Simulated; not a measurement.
# Honeycomb PbTe monolayer in a perpendicular field

What dipole does a perpendicular field induce in the honeycomb PbTe monolayer, and does the gap follow? A positive field points along +c.

Calculated with an electronic-structure code; plane-wave DFT, PBE-D3(BJ), built-in PAW.

### Step 1. The structure

The cell holds 2 atoms: 1 Te and 1 Pb. Its edges and angles: a = 4.290 Å, b = 4.290 Å, c = 34.400 Å, α = 90.0°, β = 90.0°, γ = 120.0°. Vacuum lies along c.

### Step 2. Relaxation

The starting cell is a guess, so the in-plane lattice and the atoms are relaxed first, with the slab cut off from its images along the normal.

The input, input.yaml:

```yaml
crystal:
  lattice:
    - [4.29, 0.0, 0.0]
    - [-2.145, 3.7152489822, 0.0]
    - [0.0, 0.0, 34.3999999991]
  atoms:
    - { symbol: Te, position: [0.6666666667, 0.3333333333, 0.4752906977] }
    - { symbol: Pb, position: [0.3333333333, 0.6666666667, 0.5247093023] }
  periodic: [true, true, false]
kpoints:
  mp_grid: { grid: [12, 12, 1] }
hamiltonian:
  xc: pbe
  dispersion: d3bj
scf:
  occupations: { method: fermi_dirac, width: 0.05 }
  convergence: { dr2_threshold: 1.0e-09 }
relax:
  f_tol: 0.004
  max_steps: 90
  cell: {}
output:
  write_potential: true
  write_density: true
  volumetric_format: npy
```

On the command line:

```console
$ dft run input.yaml --threads 2 --pin off --max-ram 3072MiB --backend cpu --events-out ev --progress --plain --runs-dir out
```

Numbers of over 12 decimals in the logs are rounded to 6 here.

Log:

```text
Warning: relax.cell: scf.convergence.dr2_threshold = 1e-9 eV is looser than the 1.4610271025e-10 eV advised for a relaxation that steers and ends on the stress (1e-10 eV for each atom of the cell: 2, times the square of relax.cell.stress_2d_tol = 0.05 N/m over 11.7 Å (the atoms' height at the walk's start and 5 Å past either face), 4.274e-2 GPa, over a crystal's default 0.05). What an SCF threshold leaves in a stress goes as its square root, and in the free energy as the threshold itself, and one threshold admits the most on a small cell: [figures from the program's tests cut] Set scf.convergence.dr2_threshold to 1.4610271025e-10 eV or tighter. [rest of the remark cut]
Engine: dft, x86_64-unknown-linux-gnu
Pseudopotentials: kind: paw
Pseudopotential: Te, paw, valence charge 16, recommended cutoff 420 eV (normal), Te.paw
Pseudopotential: Pb, paw, valence charge 14, recommended cutoff 420 eV (normal), Pb.paw
Functional definition: PBE
  parameter kappa = 0.804
  parameter beta = 0.066725
  exchange = pbe_x(kappa = kappa, mu = beta*pi^2/3)
  correlation = pbe_c(beta = beta)
Crystal: 2 atoms, lattice volume = 548.282 Å³
Basis set: ecut = 420 eV, 10669 PW (Γ), exchange–correlation on 60×60×480 points (8 copies of the dense FFT grid, shifted against one another)
Bands: 19, of which v1, the nominal top of the filled ones, is band 15 counted from 1 (14 counted from 0)
Symmetry: 6 space group operations
Space group: P3m1 (ITA 156), of the structure as read, at distance tolerance 8.2e-5 Å
k-points: 19 of 144 (time reversal used)
Non-local potential: Te, projectors of the file, l = 0: 2, l = 1: 2, l = 2: 2, l = 3: 2
Non-local potential: Pb, projectors of the file, l = 0: 2, l = 1: 2, l = 2: 2, l = 3: 2
PAW form: soft (Blöchl's): semilocal exchange-correlation on the pseudo side does not see the compensation charge
PAW one-centre angular grid: Te, 590 points (default); XC on 64 Gauss nodes
PAW one-centre angular grid: Pb, 590 points (default); XC on 64 Gauss nodes
Initial density: superposition of atomic densities (neutral atoms: chi_scale 0, normalization atom), corrected by the library's trained network
Initial wavefunctions: pseudopotential atomic-orbital guess
Functional: x = pbe(κ = 0.804, μ = 0.219515), c = pbe(β = 0.066725)
SCF iter   1: F=—  HF=-18887.186199 eV  |F-HF|=—  |Δ(HF+E_count)|=         —  Δρ=6.97e-4  dr2=8.56e-3  ethr=1.77e-3  ⟨swp⟩=11.8  Hψ=2870  notcnv=0
preconditioner: auto → Resta (q_TF=auto, 1.681 Å⁻¹)  ε∞=1.3  [insulator: Δε(μ)=1.633 eV  Ē_g=13.964 eV  σ=0.050 eV  W_gap=1.00  n_scr=18 (ndim 8)  ℏωp=7.1 eV  f_vac=0.818  D(μ)=0.00/eV (n_scr^D=0)  ε∞_Penn≈1.3  vacuum switching on, ρ_ref=1.4e-2 e/Å³]
SCF iter   2: F=—  HF=-18887.190114 eV  |F-HF|=—  |Δ(HF+E_count)|=   3.91e-3  Δρ=6.56e-4  dr2=3.01e-2  ethr=2.85e-5  ⟨swp⟩=4.6  Hψ=1087  notcnv=0
SCF iter   3: F=—  HF=-18887.187503 eV  |F-HF|=—  |Δ(HF+E_count)|=   2.61e-3  Δρ=3.33e-4  dr2=4.26e-3  ethr=2.85e-5  ⟨swp⟩=3.9  Hψ=678  notcnv=0
SCF iter   4: F=—  HF=-18887.187741 eV  |F-HF|=—  |Δ(HF+E_count)|=   2.39e-4  Δρ=1.09e-4  dr2=1.62e-4  ethr=1.42e-5  ⟨swp⟩=2.7  Hψ=489  notcnv=0
SCF iter   5: F=—  HF=-18887.187896 eV  |F-HF|=—  |Δ(HF+E_count)|=   1.55e-4  Δρ=3.26e-5  dr2=2.09e-5  ethr=5.41e-7  ⟨swp⟩=3.1  Hψ=675  notcnv=0
SCF iter   6: F=—  HF=-18887.187894 eV  |F-HF|=—  |Δ(HF+E_count)|=   1.97e-6  Δρ=7.06e-6  dr2=3.81e-7  ethr=6.95e-8  ⟨swp⟩=2.0  Hψ=482  notcnv=0
SCF iter   7: F=—  HF=-18887.187818 eV  |F-HF|=—  |Δ(HF+E_count)|=   7.61e-5  Δρ=3.32e-6  dr2=1.18e-7  ethr=1.27e-9  ⟨swp⟩=3.0  Hψ=694  notcnv=0
SCF iter   8: F=—  HF=-18887.187818 eV  |F-HF|=—  |Δ(HF+E_count)|=   2.95e-8  Δρ=2.46e-6  dr2=5.35e-8  ethr=3.92e-10  ⟨swp⟩=2.8  Hψ=684  notcnv=0
SCF iter   9: F=—  HF=-18887.187818 eV  |F-HF|=—  |Δ(HF+E_count)|=   1.51e-8  Δρ=7.33e-7  dr2=5.52e-9  ethr=1.78e-10  ⟨swp⟩=2.1  Hψ=621  notcnv=0
SCF iter  10: F=-18887.187818 eV  HF=-18887.187818 eV  |F-HF|=1.96e-10  |Δ(HF+E_count)|=  9.42e-10  Δρ=1.89e-7  dr2=4.81e-10  ethr=3.33e-12  ⟨swp⟩=11.1  Hψ=2420  notcnv=0
SCF 1 converged in 10 iterations: F = -18887.187818 eV  dr2 = 4.81e-10
  greatest PAW one-centre occupation: 0.998 electrons in one spin orbital (limit 2), on the Te atom at site 0 (counted from 0), in its partial waves of l = 2
relax step   1: F+E_penalty+E_count = -18887.18781831 eV  Δ(F+E_penalty+E_count) = +0.000e0 eV  max|allowed force component| = 1.529e-2 eV/Å  Δτ_max = 0.0000 Å  P = -0.201 N/m  Ω = 548.282 Å³  fix = [c, alpha, beta]  reactions: c -0.000 N/m  (10 SCF iters, accepted)
Crystal: 2 atoms, lattice volume = 544.967 Å³
Basis set: ecut = 420 eV, 10585 PW (Γ), exchange–correlation on 60×60×480 points (8 copies of the dense FFT grid, shifted against one another)
Initial density: handed on by an earlier stage of this run
Initial wavefunctions: those handed on with the density
iter 1 solved again at ethr=4.15e-7 eV; its pass at ethr=3.10e-3 eV (dr2=1.25e-4 eV) is discarded
SCF iter   1: F=—  HF=-18887.189028 eV  |F-HF|=—  |Δ(HF+E_count)|=         —  Δρ=1.07e-4  dr2=1.12e-4  ethr=4.15e-7  ⟨swp⟩=4.0  Hψ=2808  notcnv=0
preconditioner: auto → Resta (q_TF=auto, 1.683 Å⁻¹)  ε∞=1.3  [insulator: Δε(μ)=1.643 eV  Ē_g=13.924 eV  σ=0.050 eV  W_gap=1.00  n_scr=18 (ndim 8)  ℏωp=7.1 eV  f_vac=0.818  D(μ)=0.00/eV (n_scr^D=0)  ε∞_Penn≈1.3  vacuum switching on, ρ_ref=1.4e-2 e/Å³]
SCF iter   2: F=—  HF=-18887.189005 eV  |F-HF|=—  |Δ(HF+E_count)|=   2.37e-5  Δρ=6.62e-5  dr2=7.29e-5  ethr=3.73e-7  ⟨swp⟩=2.3  Hψ=561  notcnv=0
SCF iter   3: F=—  HF=-18887.189005 eV  |F-HF|=—  |Δ(HF+E_count)|=   6.33e-7  Δρ=5.59e-5  dr2=2.07e-4  ethr=2.43e-7  ⟨swp⟩=3.9  Hψ=640  notcnv=0
SCF iter   4: F=—  HF=-18887.188982 eV  |F-HF|=—  |Δ(HF+E_count)|=   2.34e-5  Δρ=1.71e-5  dr2=3.66e-6  ethr=2.43e-7  ⟨swp⟩=2.0  Hψ=408  notcnv=0
SCF iter   5: F=—  HF=-18887.188980 eV  |F-HF|=—  |Δ(HF+E_count)|=   1.47e-6  Δρ=4.57e-6  dr2=1.52e-7  ethr=1.22e-8  ⟨swp⟩=2.8  Hψ=560  notcnv=0
SCF iter   6: F=—  HF=-18887.188906 eV  |F-HF|=—  |Δ(HF+E_count)|=   7.46e-5  Δρ=1.26e-6  dr2=1.42e-8  ethr=5.08e-10  ⟨swp⟩=3.2  Hψ=762  notcnv=0
SCF iter   7: F=-18887.188906 eV  HF=-18887.188906 eV  |F-HF|=2.04e-10  |Δ(HF+E_count)|=   1.38e-9  Δρ=3.25e-7  dr2=7.43e-10  ethr=3.33e-12  ⟨swp⟩=9.9  Hψ=2858  notcnv=0
SCF 2 converged in 7 iterations: F = -18887.188906 eV  dr2 = 7.43e-10
relax step   2: F+E_penalty+E_count = -18887.18890573 eV  Δ(F+E_penalty+E_count) = -1.087e-3 eV  max|allowed force component| = 3.380e-2 eV/Å  Δτ_max = 0.0067 Å  P = -0.182 N/m  Ω = 544.967 Å³  energy of the carried Pulay correction = +5.661e-5 eV  fix = [c, alpha, beta]  reactions: c -0.000 N/m  (7 SCF iters, accepted)
Crystal: 2 atoms, lattice volume = 539.000 Å³
Basis set: ecut = 420 eV, 10477 PW (Γ), exchange–correlation on 60×60×480 points (8 copies of the dense FFT grid, shifted against one another)
iter 1 solved again at ethr=7.37e-7 eV; its pass at ethr=3.10e-3 eV (dr2=2.21e-4 eV) is discarded
SCF iter   1: F=—  HF=-18887.190099 eV  |F-HF|=—  |Δ(HF+E_count)|=         —  Δρ=1.13e-4  dr2=2.36e-4  ethr=7.37e-7  ⟨swp⟩=3.8  Hψ=2854  notcnv=0
preconditioner: auto → Resta (q_TF=auto, 1.686 Å⁻¹)  ε∞=1.3  [insulator: Δε(μ)=1.650 eV  Ē_g=13.943 eV  σ=0.050 eV  W_gap=1.00  n_scr=18 (ndim 8)  ℏωp=7.2 eV  f_vac=0.817  D(μ)=0.00/eV (n_scr^D=0)  ε∞_Penn≈1.3  vacuum switching on, ρ_ref=1.4e-2 e/Å³]
SCF iter   2: F=—  HF=-18887.190174 eV  |F-HF|=—  |Δ(HF+E_count)|=   7.49e-5  Δρ=1.17e-4  dr2=9.63e-4  ethr=7.37e-7  ⟨swp⟩=3.1  Hψ=710  notcnv=0  recentre
SCF iter   3: F=—  HF=-18887.190074 eV  |F-HF|=—  |Δ(HF+E_count)|=   9.99e-5  Δρ=6.24e-5  dr2=5.42e-5  ethr=7.37e-7  ⟨swp⟩=3.2  Hψ=609  notcnv=0
SCF iter   4: F=—  HF=-18887.190056 eV  |F-HF|=—  |Δ(HF+E_count)|=   1.81e-5  Δρ=1.67e-5  dr2=1.16e-6  ethr=1.81e-7  ⟨swp⟩=2.3  Hψ=456  notcnv=0
SCF iter   5: F=—  HF=-18887.189976 eV  |F-HF|=—  |Δ(HF+E_count)|=   7.94e-5  Δρ=3.69e-6  dr2=8.85e-8  ethr=3.86e-9  ⟨swp⟩=3.0  Hψ=629  notcnv=0
SCF iter   6: F=—  HF=-18887.189976 eV  |F-HF|=—  |Δ(HF+E_count)|=   4.22e-8  Δρ=1.02e-6  dr2=6.60e-9  ethr=2.95e-10  ⟨swp⟩=2.6  Hψ=625  notcnv=0
SCF iter   7: F=-18887.189976 eV  HF=-18887.189976 eV  |F-HF|=4.44e-10  |Δ(HF+E_count)|=   1.42e-9  Δρ=3.00e-7  dr2=6.18e-10  ethr=3.33e-12  ⟨swp⟩=10.9  Hψ=2579  notcnv=0
SCF 3 converged in 7 iterations: F = -18887.189976 eV  dr2 = 6.18e-10
relax step   3: F+E_penalty+E_count = -18887.18997639 eV  Δ(F+E_penalty+E_count) = -1.071e-3 eV  max|allowed force component| = 1.942e-2 eV/Å  Δτ_max = 0.0043 Å  P = -0.038 N/m  Ω = 539.000 Å³  energy of the carried Pulay correction = +1.597e-4 eV  fix = [c, alpha, beta]  reactions: c -0.000 N/m  (7 SCF iters, accepted)
[...]
relax step   4: F+E_penalty+E_count = -18887.19003178 eV  Δ(F+E_penalty+E_count) = -5.539e-5 eV  max|allowed force component| = 8.656e-4 eV/Å  Δτ_max = 0.0007 Å  P = +0.001 N/m  Ω = 538.170 Å³  energy of the carried Pulay correction = +1.741e-4 eV  fix = [c, alpha, beta]  reactions: c +0.000 N/m  (6 SCF iters, accepted)
Initial wavefunctions: pseudopotential atomic-orbital guess (no wavefunctions were taken with the density)
iter 1 solved again at ethr=8.98e-7 eV; its pass at ethr=3.10e-3 eV (dr2=2.69e-4 eV) is discarded
SCF iter   1: F=—  HF=-18887.189952 eV  |F-HF|=—  |Δ(HF+E_count)|=         —  Δρ=8.11e-6  dr2=7.19e-8  ethr=8.98e-7  ⟨swp⟩=5.3  Hψ=4216  notcnv=0
eigensolver tolerance schedule: the retry pair's looser diagonalisation over-reported the residual by 3745.42 of it (diagonalisation noise at an unbounded share of the residual, at the tolerance the schedule requests for it); recorded, not acted on — ethr = c·dr2/N_el stays at c = 1.0e-1
preconditioner: auto → Resta (q_TF=auto, 1.686 Å⁻¹)  ε∞=1.3  [insulator: Δε(μ)=1.657 eV  Ē_g=13.951 eV  σ=0.050 eV  W_gap=1.00  n_scr=18 (ndim 8)  ℏωp=7.2 eV  f_vac=0.818  D(μ)=0.00/eV (n_scr^D=0)  ε∞_Penn≈1.3  vacuum switching on, ρ_ref=1.4e-2 e/Å³]
SCF iter   2: F=—  HF=-18887.189858 eV  |F-HF|=—  |Δ(HF+E_count)|=   9.32e-5  Δρ=3.76e-6  dr2=1.43e-8  ethr=2.40e-10  ⟨swp⟩=4.5  Hψ=1036  notcnv=0
SCF iter   3: F=—  HF=-18887.189858 eV  |F-HF|=—  |Δ(HF+E_count)|=   1.79e-8  Δρ=9.81e-7  dr2=9.67e-9  ethr=4.76e-11  ⟨swp⟩=2.7  Hψ=665  notcnv=0
SCF iter   4: F=—  HF=-18887.189858 eV  |F-HF|=—  |Δ(HF+E_count)|=   4.10e-9  Δρ=8.01e-7  dr2=3.97e-8  ethr=3.22e-11  ⟨swp⟩=3.9  Hψ=758  notcnv=0  recentre
SCF iter   5: F=—  HF=-18887.189858 eV  |F-HF|=—  |Δ(HF+E_count)|=   4.18e-9  Δρ=4.53e-7  dr2=2.37e-9  ethr=3.22e-11  ⟨swp⟩=3.0  Hψ=639  notcnv=0
SCF iter   6: F=-18887.189858 eV  HF=-18887.189858 eV  |F-HF|=1.38e-10  |Δ(HF+E_count)|=  1.46e-11  Δρ=1.41e-7  dr2=1.41e-10  ethr=3.33e-12  ⟨swp⟩=13.7  Hψ=3068  notcnv=0
SCF 5 converged in 6 iterations: F = -18887.189858 eV  dr2 = 1.41e-10
relax step   5: F+E_penalty+E_count = -18887.18985836 eV  Δ(F+E_penalty+E_count) = +1.734e-4 eV  max|allowed force component| = 9.159e-4 eV/Å  Δτ_max = 0.0000 Å  P = +0.001 N/m  Ω = 538.170 Å³  fix = [c, alpha, beta]  reactions: c +0.000 N/m  stress off target by 1.15e-3 N/m on what of the cell is left free  SCF on the basis re-selected at this cell (its energy is not comparable with the rows above)  (6 SCF iters)
basis re-selected at this cell: Δ(F+E_penalty+E_count) = +1.734e-4 eV, ΔP = -0.000 N/m vs the last step (what re-selecting the basis moved, of the pressure what is left beyond the Pulay correction that the steps carried, after the strain that the cell walked since its last selection, with what the two solves' SCF thresholds leave and, on support functions, any second-order correction that the steps lacked; it is no m [...]
WARN: The input density's exchange-correlation potential varies sharply where the density is thin. Do not read a vacuum level from v_tot or v_xc, or from such a field of the output density. On a cell that repeats whose density bears no net charge and no dipole along the vacuum's axis use v_es (v_loc + v_h of the components); under efield.dipole_correction with no amplitude use v_es + v_field, which holds any external [...]
SCF converged after 6 iterations
Free energy (F): -18887.189858 eV
Harris-Foulkes:  -18887.189858 eV  (|F-HF|=1.38e-10)
Internal energy: -18887.189858 eV  (E = F + TS)
E sigma→0 (E₀):  -18887.189858 eV
Fermi energy:    -4.030501 eV
--- Per-component energies (eV) ---
  E_band       = -709.875863
  E_kinetic    = 468.508104
  E_local      = -41333.363261  (includes V_loc(G=0)·N_el)
  E_nonlocal   = 39.627056
  E_hartree    = 20532.869320
  E_xc         = -344.097849
  E_vxc        = -235.180652  (∫ρ·V_xc dr)
  E_paw        = -15068.197446  (= ΣΔE_a)
  E_vpaw       = -715.205393  (= ΣTr[D̂ρ^β])
  E_aug_tail   = -0.000146  (compensation charges beyond the density's cutoff)
  E_ewald      = 16817.887580
  E_disp       = -0.423217  (pairwise vdW)
  E_smearing   = -0.000000  (= −TS)
  E_closure    = -0.000000  (closes the sum)
  Σ components = -18887.189858   (vs F -18887.189858, Δ=0.00e0)
--- Forces (eV/Å), atoms counted from 1 ---
  atom   1  Te    -0.00000000     0.00000000    -0.00091689
  atom   2  Pb     0.00000000    -0.00000000     0.00091489
  max |Σ_I F_I| component: 2.00e-6 eV/Å
--- 2D stress c σ (N/m, compression-positive) ---
        0.001149      -0.000000       0.000000
       -0.000000       0.001149       0.000000
        0.000000       0.000000       0.000000
  P = ½ c Tr σ = 0.0011 N/m
--- Band table (eV; the first three rows and the last of 19) ---
  k-point 0: bands = [... 11 lower, -11.5540, -5.3641, -4.8552, -4.8552, -3.1978, -1.1362, -1.1362, -0.8503]
  k-point 1: bands = [... 11 lower, -11.5597, -5.4883, -5.1929, -4.9584, -2.8758, -1.3686, -1.0580, -0.7507]
  k-point 2: bands = [... 11 lower, -11.5952, -6.2094, -5.2547, -5.2109, -2.7979, -1.4220, -0.9061, -0.4744]
  k-point 18: bands = [... 11 lower, -12.4627, -7.6022, -6.5666, -6.1672, -2.8820, -1.3643, -0.8963, 1.8446]
  the weakly bound empty levels are not read free of the cell's end (no_gap_told)
--- Relaxed structure (4 steps of the walk, 4 accepted, 1 SCFs on fresh bases) ---
  F+E_penalty+E_count = -18887.18985836 eV   max|allowed force component| = 9.159e-4 eV/Å   (the final SCF, on the basis selected at the relaxed cell)
  cell:  # Å, volume = 538.1700 Å³
    - [4.250257, 0.0, 0]
    - [-2.125129, 3.680831, 0]
    - [0, 0, 34.3999999991]
  atoms:
    - { symbol: Te, position: [0.666667, 0.333333, 0.474991] }
    - { symbol: Pb, position: [0.333333, 0.666667, 0.525009] }
```

Wall time 28 s (2 threads of Intel Xeon 6975P-C (Granite Rapids), shared host); peak memory 0.85 GiB; 54 s of CPU time.

The steps of the relaxation:

```tsv
step	energy less that of the first step (eV)	largest force component (eV/Å)	volume (Å³)
1	0.0000	0.0153	548.28
2	-0.0011	0.0338	544.97
3	-0.0022	0.0194	539.00
4	-0.0022	0.0009	538.17
5*	-0.0020	0.0009	538.17
```

Relaxation steps marked * repeat the geometry before them on a plane-wave basis chosen anew for their cell, so energy and pressure can jump there.

The run keeps the 6 symmetry operations that it works with, so distortions that break them were not tested.

```tsv
cell as run	before	after	change
a (Å)	4.290	4.250	-0.9 %
b (Å)	4.290	4.250	-0.9 %
```

The atoms that moved most (Å, along periodic axes as changes of fractional coordinates times the final cell, across vacuum about the mean position):

```tsv
atom	dx	dy	dz	length
Te1	0.000	0.000	-0.010	0.010
Pb2	0.000	0.000	0.010	0.010
```

The relaxed structure:

```xyz
2
Lattice="4.2503 0.0000 0.0000 -2.1251 3.6808 0.0000 0.0000 0.0000 34.4000" Properties=species:S:1:pos:R:3
Te    2.1251    1.2269   16.3397
Pb    0.0000    2.4539   18.0603
```

The lattice constant a goes from 4.290 to 4.250 Å.

(Part 1 of 2 ends here.)

[Logs are printed without paths, hosts, clocks, repeated set-up lines and the standing remarks that a program may print on its own settings, such as how far it seeks lower states.]

[Hosts, paths, dates, database ids (printed as entryN), source tags and the programs' standing remarks are cut or masked in the printed files.]

[Maps of the electrostatic potential energy from the program leave out the sawtooth potential of an applied field or a dipole correction, so their vacuum need not be flat; planar profiles and work functions include it.]
